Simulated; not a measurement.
## What other settings do to the phonons of CaTi2 (built on the sites of a database entry of MgZr2)

Wanted: the effect of changed and faulty phonon settings on CaTi2 (built on the sites of a database entry of MgZr2).

Calculated with an electronic-structure code; DFT PBEsol, scalar-relativistic, plane waves, PAW.

Report form: the programs' logs are mostly left out.

The structure was built from a prototype and need not be the compound's stable phase.

## 1. Starting point

It takes space group R-3m (No. 166, trigonal). Conventional cell: a = 3.106 Å, b = 3.106 Å, c = 23.112 Å, α = 90.00°, β = 90.00°, γ = 120.00°. Nearest to Ca lie 6 Ca at 3.11 Å and 6 Ti at 3.34 Å. Nearest to Ti lie 9 Ti at 2.74 to 3.11 Å and 3 Ca at 3.34 Å. Farther neighbours are not listed.

## 2. Modes at Γ

The cell comes from relaxations at this level that are not shown. The zone centre is the only wavevector solved here; it holds the modes that light can see, as far as symmetry allows. No field response is asked, since the mesh shows no gap.

Input file input.yaml:

```yaml
crystal:
  lattice:
    - [1.5532395982, 0.8967649473, 7.7041332417]
    - [-1.5532395982, 0.8967649473, 7.7041332417]
    - [0.0, -1.7935249531, 7.7041338168]
  atoms:
    - { symbol: Ca, position: [0.0, 0.0, 0.0] }
    - { symbol: Ti, position: [0.2113993745, 0.2113993745, 0.2113993745] }
    - { symbol: Ti, position: [0.7886006255, 0.7886006255, 0.7886006255] }
kpoints:
  mp_grid: { grid: [15, 15, 15] }
hamiltonian:
  xc: pbesol
scf:
  occupations: { method: methfessel_paxton, width: 0.2 }
output:
  eigenvalues: true
phonons:
  method: dfpt
```

The run is started by

```console
dft run input.yaml --threads 8 --pin off --max-ram 14336MiB --backend cpu --events-out ev --progress --plain --runs-dir out
```

Wall time 2.7 min (8 threads of Intel Xeon Platinum 8488C (Sapphire Rapids), shared host); peak memory 4.5 GiB.

This step gave:

| Property | Result |
| --- | --- |
| volume per atom | 21.46 Å³ |
| gap on the k-mesh | 0 eV |
| sum-rule residual before enforcement | 1.02e-4 eV/Å² |
| point group | -3m |
| highest optical mode at the zone centre (no LO-TO term) | 289.8 cm⁻¹ |
| lowest optical zone-centre mode | 40.41 cm⁻¹ |

Patterns of degenerate modes are one choice out of their space. The modes at Γ (shares of kinetic energy by element, %):

| mode | frequency (cm⁻¹) | symmetry | Ca % | Ti % |
| --- | --- | --- | --- | --- |
| 1 | 0.0 | acoustic | 30 | 70 |
| 2 | 0.0 | acoustic | 30 | 70 |
| 3 | 0.0 | acoustic | 30 | 70 |
| 4 | 40.4 | Eu | 70 | 30 |
| 5 | 40.4 | Eu | 70 | 30 |
| 6 | 121.0 | Eg | 0 | 100 |
| 7 | 121.0 | Eg | 0 | 100 |
| 8 | 178.0 | A2u | 70 | 30 |
| 9 | 289.8 | A1g | 0 | 100 |

Displacements in mode 5 (40.4 cm⁻¹), the largest set to 1:
```
Ca1  1.00  0.00  0.00
Ti2 -0.42  0.00  0.00
Ti3 -0.42  0.00  0.00
```

Displacements in mode 9 (289.8 cm⁻¹), the largest set to 1:
```
Ca1  0.00  0.00  0.00
Ti2  0.00  0.00 -1.00
Ti3  0.00  0.00  1.00
```

Before it was imposed, the acoustic sum rule was missed by 1.0e-4 eV/Å². Small misses are needed for a sound result but don't prove that mesh and cutoff are converged. The lowest optical mode is real, 40.4 cm⁻¹.

## 3. Test: a key typed from memory

The change under test: a key typed from memory. Against the base run the input also has a cap on SCF iterations.

input.yaml, as its differences from that of step 2:

```diff
@@ -15,2 +15,3 @@
   occupations: { method: methfessel_paxton, width: 0.2 }
+  max_iter: 90
 output:
@@ -19 +20,2 @@
   method: dfpt
+  tr2_ph: [2, 2, 2]
```

Run time: 0.03 s. Hardware: 8 threads; peak memory 0.03 GiB.

The program refused the input before any cycle.

The program's message: “Error: YAML parse error: error: line 21 column 3: unknown field `tr2_ph`, expected one of method, supercell, amplitude, qpath, qmesh, interpolated_qmesh, qpoints, eigenvectors, temperatures, dr2_thres …”

A key was misspelt on purpose.

## 4. Test: Gaussian smearing 0.3 eV

The change under test: Gaussian smearing 0.3 eV. Smearing changes how the states near the Fermi level or the gap screen a displacement. Against the base run the input also has a 2×2×2 q mesh and a 16×16×16 k mesh.

input.yaml, the sections that differ from step 3:

```yaml
kpoints:
  mp_grid: { grid: [16, 16, 16] }
scf:
  occupations: { method: gaussian, width: 0.3 }
phonons:
  method: dfpt
  qmesh: [2, 2, 2]
  temperatures: { t_max: 1000, t_step: 50 }
  qpath:
    path:
      - [[0.0, 0.0, 0.0], [0.5, 0.5, 0.5], [0.82430065, 0.17569935, 0.5]]
      - [[0.5, -0.17569935, 0.17569935], [0.5, 0.0, 0.0], [0.0, 0.0, 0.0], [0.33784968, -0.33784968, 0.0]]
      - [[0.66215032, 0.0, 0.33784968], [0.5, 0.0, 0.5], [0.0, 0.0, 0.0]]
    npoints: 10
# crystal, hamiltonian, output: as in step 3
```

It took 4.1 min on 8 threads; peak memory 4.8 GiB.

The run was cut off at the time limit after its SCF cycle had converged; no result of it is taken.

The program's message: “Warning: rende”

## 5. Summary of results

| Property | Result |
| --- | --- |
| highest optical mode at the zone centre (no LO-TO term), base | 290 cm⁻¹ |
| lowest optical zone-centre mode, base | 40.4 cm⁻¹ |

In words: With a key typed from memory the run was refused at the start: a misspelt key. With Gaussian smearing 0.3 eV the run was stopped at its time limit after 244 s, which says nothing on the setting. With no gap, or one that is small against the smearing, the frequencies hang on the k mesh and the smearing, most of all near Kohn anomalies. The starting cell was built on a prototype and not taken from a measurement, so the phase need not exist. These are harmonic frequencies at zero temperature: anharmonic shifts, linewidths and thermal expansion are left out.

[Logs are printed without paths, hosts, clocks, repeated set-up lines and the standing remarks that a program may print on its own settings, such as how far it seeks lower states.]

[Hosts, paths, dates, database ids (printed as entryN), source tags and the programs' standing remarks are cut or masked in the printed files.]
